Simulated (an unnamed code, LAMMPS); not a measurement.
# Ionic liquid EMIM+ FSI- with water at 400 K (93 atoms): cost and accuracy of settings, part 3 of 3

One fixed geometry of ionic liquid EMIM+ FSI- with water at 400 K (93 atoms) is solved on a ladder of settings. A setting counts as converged where the r.m.s. difference of forces stays under 1 % of the r.m.s. force.

unnamed code; Kohn-Sham DFT, PBE+D4, PAW (set soft_2), plane waves.

The cell: 18 C, 9 N, 39 H, 6 S, 15 O and 6 F. The network of contacts between molecules at the start is that of the classical potential that made the cell. The density was typed from a rule of thumb and may lie off the real one at this temperature. Sampling is at Γ alone, for a cell whose shortest periodic width is 10 Å.

So far. Step 7 (Cutoff 350 eV): Forces differ from the reference by 18 meV/Å r.m.s., 1.5 % of their size, over a tolerance of 1 %; the energy by +36 meV/atom and the pressure by +0.10 GPa. Step 8 (Functional PBE0+D4): Forces differ from the reference by 416 meV/Å r.m.s., 34 % of their size; the pressure by -3.6 GPa and the gap by +2.7 eV. It took 2 min and 20 cycles; the reference's time can't be set against it, since the two runs asked for unlike analyses.

## (9) R2SCAN+rVV10 (500 eV)

The model changes to r2SCAN+rVV10: the semilocal functional is swapped along with the treatment of dispersion, so the differences belong to both. Besides, the cutoff goes from 420 to 500 eV.

This step: Kohn-Sham DFT, r2SCAN+rVV10, PAW (set soft_2), plane waves (unnamed code).

input.yaml reads:

```yaml
crystal:
  lattice:
    - [10.30994, 0.0, 0.0]
    - [0.0, 10.30994, 0.0]
    - [0.0, 0.0, 10.30994]
  atoms:
    [... the 93 atom lines of step 3 ...]
kpoints:
  mp_grid: { grid: [1, 1, 1] }
hamiltonian:
  xc: r2scan
  dispersion: rvv10
scf:
  occupations: { method: fermi_dirac, width: 0.025 }
output:
  forces: true
  stress: true
  populations: true
  dos:
    method: { smearing: { sigma: 0.15 } }
    de: 0.1
    projected: { site_lists: { C: [C], F: [F], H: [H], "N": ["N"], O: [O] } }
  eigenvalues: true
```

On the command line:

```bash
dft run input.yaml --threads 4 --pin off --max-ram 8192MiB --backend cpu --events-out ev --progress --plain --runs-dir out
```

Numbers of over 12 decimals in the logs are rounded to 6 here.

Output:

```text
[...]
Crystal: 93 atoms, lattice volume = 1095.894 Å³
Basis set: ecut = 500 eV, 27825 PW (Γ), exchange–correlation on 360×360×360 points (64 copies of the dense FFT grid, shifted against one another)
Bands: 255, of which v1, the nominal top of the filled ones, is band 162 counted from 1 (161 counted from 0)
Symmetry: 1 space group operations
[...]
k-points: 1
[...]
rVV10 density: all electrons in the spheres
[...]
SCF iter   1: F=—  HF=-27406.576442 eV  |F-HF|=—  |Δ(HF+E_count)|=         —  Δρ=8.74e-3  dr2=9.66e-1  dr2_τ=8.62e0  ethr=1.77e-3  ⟨swp⟩=7.0  Hψ=1252  notcnv=0  defer=33
[...]
SCF iter   9: F=—  HF=-27406.121551 eV  |F-HF|=—  |Δ(HF+E_count)|=   2.51e-6  Δρ=5.47e-6  dr2=3.50e-7  dr2_τ=4.36e-8  ethr=7.42e-10  ⟨swp⟩=2.0  Hψ=320  notcnv=0  defer=89
SCF iter  10: F=-27406.121551 eV  HF=-27406.121551 eV  |F-HF|=7.20e-8  |Δ(HF+E_count)|=   3.72e-7  Δρ=2.51e-6  dr2=7.07e-8  dr2_τ=9.15e-9  ethr=3.09e-11  ⟨swp⟩=15.0  Hψ=1640  notcnv=0
SCF 1 converged in 10 iterations: F = -27406.121551 eV  dr2 = 7.07e-8
[...]
SCF converged after 10 iterations
Free energy (F): -27406.121551 eV
[...]
Internal energy: -27406.121551 eV  (E = F + TS)
E sigma→0 (E₀):  -27406.121551 eV
Fermi energy:    1.585458 eV
[...]
Σ components = -27406.121551   (vs F -27406.121551, Δ=0.00e0)
--- Forces (eV/Å), atoms counted from 1 ---
  atom   1  C      0.77011034     0.01413247    -2.35917076
  atom   2  C     -1.18316202    -1.39219701     2.39336022
  atom   3  N      0.57353389     2.81076547     0.41128868
  atom   4  C     -0.85665456    -1.20033785     0.47574831
[...]
atom  93  H     -1.43125787     0.75652987     0.53066679
  max |Σ_I F_I| component: 1.38e-4 eV/Å
--- Stress (GPa, compression-positive) ---
        1.492686      -0.251107       1.596587
       -0.251108      -0.141291      -0.130467
        1.596587      -0.130468       1.386710
  P = ⅓ Tr σ = 0.9127 GPa (9.127 kbar)
--- Band table (eV) ---
[...]
--- Löwdin populations: 93 sites ---
  site symbol       q [e]
     0      C      4.4720
     1      C      4.1905
     2      N      4.9577
[...]
92      H      0.6031
  spilling = 0.017388 (of n_electrons = 324.000000)
```

It took 1.8 min on 4 threads of Intel Xeon Platinum 8488C (Sapphire Rapids), shared host; peak memory 4.1 GiB.

Keys that differ from the reference: hamiltonian.dispersion = "rvv10" and hamiltonian.xc = "r2scan".

Forces differ from the reference by 249 meV/Å r.m.s., 20 % of their size; the pressure by -2.4 GPa and the gap by +0.51 eV. It took 1.8 min and 10 cycles; the reference's time can't be set against it, since the two runs asked for unlike analyses.

## (10) Changed: crystal.symmetry.detect = false and total_charge = 1

Changed here: crystal.symmetry.detect = false and total_charge = 1.

This step: Kohn-Sham DFT, PBE+D4, PAW (set soft_2), plane waves (unnamed code).

input.yaml: that of step 9 with these lines changed.

```diff
@@ -7,2 +7,3 @@
     [... the 93 atom lines of step 3 ...]
+  symmetry: { detect: false }
 kpoints:
@@ -10,4 +11,4 @@
 hamiltonian:
-  xc: r2scan
-  dispersion: rvv10
+  xc: pbe
+  dispersion: d4
 scf:
@@ -17,5 +18,5 @@
   stress: true
-  populations: true
+  populations: intrinsic
   dos:
-    method: { smearing: { sigma: 0.15 } }
+    method: { smearing: { sigma: 0.08 } }
     de: 0.1
@@ -23 +24,2 @@
   eigenvalues: true
+total_charge: 1
```

Output:

```text
[...]
Crystal: 93 atoms, lattice volume = 1095.894 Å³
Basis set: ecut = 420 eV, 21367 PW (Γ), exchange–correlation on 144×144×144 points (8 copies of the dense FFT grid, shifted against one another)
Bands: 255, of which v1, the nominal top of the filled ones, is band 162 counted from 1 (161 counted from 0)
Symmetry: 1 space group operations
k-points: 1
[...]
SCF iter   1: F=—  HF=-27358.146849 eV  |F-HF|=—  |Δ(HF+E_count)|=         —  Δρ=2.19e-2  dr2=7.78e0  ethr=1.77e-3  ⟨swp⟩=6.0  Hψ=1222  notcnv=0  defer=21
[...]
SCF iter  35: F=—  HF=-27357.394467 eV  |F-HF|=—  |Δ(HF+E_count)|=   1.08e-8  Δρ=5.48e-6  dr2=4.47e-7  ethr=2.31e-10  ⟨swp⟩=2.0  Hψ=248  notcnv=0  defer=89
SCF iter  36: F=-27357.394467 eV  HF=-27357.394467 eV  |F-HF|=4.89e-8  |Δ(HF+E_count)|=   4.34e-9  Δρ=2.14e-6  dr2=6.47e-8  ethr=3.10e-11  ⟨swp⟩=13.0  Hψ=1562  notcnv=0
SCF 1 converged in 36 iterations: F = -27357.394467 eV  dr2 = 6.47e-8
[...]
SCF converged after 36 iterations
Free energy (F): -27357.394467 eV
[...]
Internal energy: -27357.323958 eV  (E = F + TS)
E sigma→0 (E₀):  -27357.359212 eV
Entropy (-TS):   -0.070509 eV (-0.758 meV/atom)
Fermi energy:    -0.766771 eV
[...]
Σ components = -27357.394467   (vs F -27357.394467, Δ=0.00e0)
--- Forces (eV/Å), atoms counted from 1 ---
  atom   1  C      0.81933376    -0.01861830    -2.46214310
  atom   2  C     -1.19427331    -1.22000712     2.47792563
  atom   3  N      0.39265383     2.59959062     0.19486435
  atom   4  C     -1.18398879    -1.38866274     0.43074350
[...]
atom  93  H     -0.95087290     0.57335700     0.23853391
  max |Σ_I F_I| component: 1.37e-4 eV/Å
--- Stress (GPa, compression-positive) ---
        4.011893       0.040094       1.651134
        0.040094       2.698647      -0.043670
        1.651133      -0.043671       3.878582
  P = ⅓ Tr σ = 3.5297 GPa (35.297 kbar)
--- Band table (eV) ---
[...]
--- intrinsic populations: 93 sites ---
  site symbol       q [e]
     0      C      4.5474
     1      C      4.2692
     2      N      4.9867
[...]
92      H      0.6124
  spilling = 0.000000 (of n_electrons = 323.000000)
```

Wall time 14 s (4 threads); peak memory 1.3 GiB.

Forces differ from the reference by 96 meV/Å r.m.s., 7.7 % of their size. It took 14 s and 36 cycles; the reference's time can't be set against it, since the two runs asked for unlike analyses.

## (11) What each setting buys

Each row is set against the plane-wave reference (Kohn-Sham DFT, PBE+D4, PAW (set soft_2), plane waves; r.m.s. force component 1.24 eV/Å). Energies are set beside the reference only for runs with its functional, potentials and electron count. The program adds a Pulay correction for the finite basis to its stress, so pressure follows the cutoff otherwise than in a code without one. Times are for 4 threads of Intel Xeon Platinum 8488C (Sapphire Rapids), shared host. The reference's time includes ELF and grids, which some other runs skip.

```tsv
run	Δ force, r.m.s. (meV/Å)	share of r.m.s. force (%)	Δ energy (meV/atom)	Δ pressure (GPa)	Δ gap (eV)	cycles	time	host memory (GiB)
reference	-	-	-	-	-	10	8 s	1.3
support functions medium	5.83	0.471	-4.79	-0.0223	1.0e-4	15	1.9 min	2.7
functional PBEsol+D4	147	11.9	-	-0.970	-0.0051	10	9.4 s	1.3
accuracy high	0.016	0.0013	0	0	0	13	12 s	1.4
cutoff 350 eV	18.4	1.49	36.4	0.100	0.0046	10	7.8 s	1.0
functional PBE0+D4	416	33.6	-	-3.63	2.74	20	2 min	2.5
r2SCAN+rVV10 (500 eV)	249	20.1	-	-2.41	0.515	10	1.8 min	4.1
crystal.symmetry.detect = false and total_charge = 1	95.5	7.72	-	-	-	36	14 s	1.3
```

## (12) What the reference run shows

The comparisons rest on this run, so its electronic structure is set out here.

Length of the force by element:

```tsv
element	coordination	atoms	mean length of the force (eV/Å)	spread	least	most
C	all	18	2.45	1.23	0.394	6.39
F	all	6	1.86	1.33	0.469	4.24
H	all	39	1.18	0.578	0.279	2.19
N	all	9	2.43	0.812	1.30	3.96
O	all	15	1.36	0.853	0.315	2.80
S	all	6	3.68	1.51	1.85	5.98
```

Löwdin charges by element (they lack the spilled electrons, 0.061 e an atom on average):

```tsv
element	coordination	atoms	mean charge (e)	spread	least	most
C	all	18	-0.167	0.182	-0.477	0.116
F	all	6	-0.404	0.0114	-0.419	-0.383
H	all	39	0.248	0.0596	0.175	0.389
N	all	9	-0.238	0.426	-0.849	0.0822
O	all	15	-0.729	0.0177	-0.768	-0.698
S	all	6	2.41	0.0425	2.35	2.49
```

States in the cell by windows of 1 eV, zero at the Fermi level; the larger projections on atomic orbitals stand beside the total:

```tsv
from (eV)	to (eV)	total	O p	C p	H s	N p	F p
-14	-13	5.2	0.1	0.3	0.2	1.4	0.5
-13	-12	9.5	0.0	2.4	1.7	2.5	0.0
-12	-11	12.2	0.5	2.4	1.2	1.0	2.9
-11	-10	9.8	0.6	1.6	0.9	1.1	2.5
-10	-9	14.8	3.0	3.1	1.6	2.2	1.1
-9	-8	29.9	6.2	7.1	3.5	3.9	4.1
-8	-7	32.1	4.4	10.2	4.9	3.4	5.9
-7	-6	25.9	6.0	5.2	2.4	1.9	8.6
-6	-5	30.8	9.1	9.4	4.9	2.3	2.8
-5	-4	24.3	12.0	3.6	2.1	2.9	2.1
-4	-3	29.6	18.2	3.1	0.9	4.5	1.6
-3	-2	17.7	10.4	4.2	0.1	2.5	0.2
-2	-1	2.0	2.0	0.0	0.0	0.0	0.0
-1	1	0.0	0.0	0.0	0.0	0.0	0.0
1	2	4.0	0.0	2.1	0.2	1.3	0.0
2	3	8.1	0.3	3.9	0.7	1.2	0.1
3	4	16.2	2.2	2.2	1.7	0.9	0.7
4	5	19.2	1.2	2.0	4.2	0.5	0.3
```

The curve was stored every 0.10 eV, coarse against its broadening of 0.08 eV, so these counts are rough.

Between -26 and -14 eV lie 68 more states.

Not all projections were asked for or kept, so they needn't add up to the total.

The levels nearest the highest filled one (over half full), pooled over k-points and spins:

```tsv
level less the highest filled one (eV)	occupation
-0.806	2
-0.755	2
-0.675	2
-0.648	2
-0.390	2
0	2
3.46	0
3.53	0
4.00	0
4.33	0
4.56	0
4.61	0
```

Valence density in the bc plane at fractional x = 0.546, with atoms of C and H and F and S and O within 0.2 Å of it. It is the smooth field of the valence electrons, not physical close to the nuclei.

Ten steps, logarithmic in the rise over the least value, from '_' (0.00 × 1e0 e/Å³) to '@' (8.04 × 1e0 e/Å³), each cell a mean:
```
..____..::::::..________________________________....__....
==--..______________________________________________..--==
%%**--..________________________________________....--**%%
@@##--..____________........________________......::==##@@
##++::________..::::------::..______________..::::::--++##
==::..______..::==++++++++++--..____________........::--==
::::..______..--++**********==::____________........::::::
----....______::--==++++++==--..__________..::----------==
++==::..________..::--====--..____________::++****++++++++
++==::..__________..::::::..____________..--##@@%%##**====
++==::..______________....______________..--**%%%%##**++==
++--..________________......______________::==++++====++++
**==::______________..::::::..____________....::::::--++##
##==::______________::------::____..::--::....____..--**##
++--..______________..::----......--++**++--::..____::==++
....______________......::....__..--++****++==--..____..::
____________....::::......________::==******++--::________
__________..::--====--::__________..--++****++--::..______
________..::==++****==::..________..::==++++==------::..__
______..::--++++****==::..__________::--++++++++++++--..__
____..::==++++++++++==::....________..::--==++******==::__
____::==**##**++==--::::::..__________..::--++****++--..__
____::==##%%**==::........______________..::--++++==--..__
____..--++**==--..________________________....::--::..____
```
Columns run along b (10.3 Å), rows up along c (10.3 Å). Atoms in or near the plane, at fractional coordinates: C at (0.82, 0.12), C at (0.71, 0.30), H at (0.64, 0.38), H at (0.29, 0.73), F at (0.99, 0.85), S at (0.96, 0.58), O at (0.82, 0.58).

ELF in the bc plane at fractional x = 0.546, with atoms of C and H and F and S and O within 0.2 Å of it. It is the smooth field of the valence electrons, not physical close to the nuclei.

Ten even steps from '0' (0.00 × 1e-1) to '9' (9.96 × 1e-1), each cell a mean:
```
10014653100000000000001121001
64100110000000000000000000146
77410000000000000000000000377
67520001111110000000001110376
76310027864344421000001110157
21000069997578874000000110023
10000069998479985100000000011
32100038986567763000013433344
53100003445775320000257876644
44200000125664100000478757610
43100000001110000000378767622
42000000000011000000047875346
64200000013555300032001320257
87400000025777410599620000478
76300000003576401899974200367
32000000000133202899766510024
00000001111000001576226510000
00000123444200000256554200000
00001356775200000147752124441
00023454564100000146654468752
00356664452111000025565347641
01578776431122000002356335420
01588876310121000000256777510
00268885200000000000135676300
```
Columns run along b (10.3 Å), rows up along c (10.3 Å). Atoms in or near the plane, at fractional coordinates: C at (0.82, 0.12), C at (0.71, 0.30), H at (0.64, 0.38), H at (0.29, 0.73), F at (0.99, 0.85), S at (0.96, 0.58), O at (0.82, 0.58).

Mean Löwdin charges: C -0.17, F -0.40, H +0.25, N -0.24, O -0.73, S +2.41 e (they miss 1.7 % of the electrons, so they add up to more than the cell's charge). The largest share in the top eV of filled states is O p (65 % of the projected weight), and in the lowest eV of empty states C p (59 % of the projected weight).

## (13) Structure statistics

These statistics describe the geometry on which the runs were made.

Density 1.41 g/cm³, 11.78 Å³ an atom.

Pair distribution functions g(r), in bins of 0.2 Å:

```tsv
r (Å)	total	H-H	H-C	H-O	H-N	H-F	H-S
0.90	0.11	0.00	0.00	0.79	0.00	0.00	0.00
1.10	3.28	0.00	17.20	3.54	0.00	0.00	0.00
1.30	0.78	0.00	0.00	0.00	0.00	0.00	0.00
1.50	1.42	0.00	0.00	0.00	0.00	0.00	0.00
1.70	0.66	2.55	0.00	0.75	0.00	0.00	0.00
1.90	0.52	1.86	0.32	0.41	0.97	0.00	0.00
2.10	1.06	0.38	1.61	0.00	6.21	0.89	0.00
2.30	0.83	0.94	0.85	0.28	0.50	0.38	0.00
2.50	1.10	1.56	0.28	1.19	0.00	0.62	0.00
2.70	1.02	1.03	1.62	1.52	0.84	0.50	1.03
2.90	0.83	1.15	1.04	1.25	0.75	0.42	0.87
3.10	0.84	1.18	1.08	0.86	0.53	0.95	0.79
3.30	0.96	0.78	1.69	0.75	1.03	1.34	0.52
3.50	0.78	0.85	0.51	1.22	0.41	0.75	1.07
3.70	0.88	1.33	0.64	0.82	0.18	1.10	1.50
3.90	0.93	0.75	0.90	1.33	1.16	0.97	1.00
4.10	1.03	0.92	1.15	0.89	1.31	0.55	0.79
4.30	0.95	0.98	0.68	1.01	1.34	0.92	1.22
4.50	0.96	0.62	0.83	0.99	0.92	1.38	1.01
4.70	0.99	1.02	0.99	0.88	0.91	1.51	0.67
4.90	1.11	0.96	1.01	1.04	0.78	1.69	1.39
5.10	1.13	0.93	1.17	1.23	1.34	0.79	0.94
```

A closer look about S68, one of the 6 S atoms: 9 atoms, nearest first, numbered in the order of the input, with positions taken from that point.

```tsv
atom	x	y	z	distance (Å)	Löwdin charge (e)	Fx	Fy	Fz (eV/Å)
S68	0.00	0.00	0.00	0.00	2.42	-0.76	1.66	0.33
O69	0.04	0.51	-1.33	1.42	-0.73	1.06	0.18	-1.81
O70	0.05	1.08	1.00	1.47	-0.70	1.34	-1.99	0.43
F71	-1.50	-0.43	0.03	1.57	-0.41	-1.93	-0.51	0.67
N67	0.68	-1.39	0.34	1.58	-0.85	0.91	2.75	0.68
S72	0.03	-2.60	-0.35	2.62	2.49	0.35	-2.38	0.49
H86	-1.10	2.24	1.23	2.79	0.38	-1.16	0.20	0.20
H57	0.82	-0.25	2.86	2.99	0.22	0.13	0.00	2.05
O83	2.84	0.28	-1.14	3.07	-0.71	0.73	-0.02	-0.11
```

## (14) Results

* free energy per atom: -294.1726 eV/atom
* pressure: 3.319 GPa
* r.m.s. force component: 1.237 eV/Å
* gap (highest filled to lowest empty level): 3.458 eV
* wall time of the 8 DFT runs: 6.5 min

Tightening the reference moves its forces by 0.0013 % with the preset high at the same cutoff, within the tolerance. No finished run tests a higher cutoff or a denser k-mesh on its own, so convergence there is open. Of the other numerical variants, support functions medium (0.47 %) stays within 1 % of the reference; cutoff 350 eV (1.5 %) lies over 1 %. Among the changes of functional, dispersion, potentials or spin set against this reference, functional PBE0+D4 moves the forces most, by 416 meV/Å r.m.s. (34 %). At 93 atoms the run with support functions medium takes roughly 14 times the time of plane waves (whose run also made extra analyses, so the like-for-like ratio is larger), in 15 SCF cycles against 10. In energy the support functions at preset levels lie below plane waves at 420 eV. Their grid holds more waves than that cutoff, so part of the difference is likely the reference's own basis error. The gap changes by +2.74 eV with PBE0 (besides, the parameters of the dispersion term change with the functional).

Filled and empty levels are parted by 3.46 eV (at Γ alone); a semilocal functional tends to put such gaps too low. In a disordered cell it changes from sample to sample and from frame to frame.

Caveats: The force components of 1.2 eV/Å r.m.s. come partly from thermal motion and partly from the difference between the classical potential and DFT, above all in bond lengths inside molecules. The pressure of 3.3 GPa is that of one thermal frame, in which the classical model's bond lengths enter as well as the volume, without the kinetic term and with the strain of bonds inside molecules. Charged cells carry a uniform neutralising background, with no correction for images.

[Logs are printed without paths, hosts, clocks, repeated set-up lines and the standing remarks that a program may print on its own settings, such as how far it seeks lower states.]

[Hosts, paths, dates, database ids (printed as entryN), source tags and the programs' standing remarks are cut or masked in the printed files.]
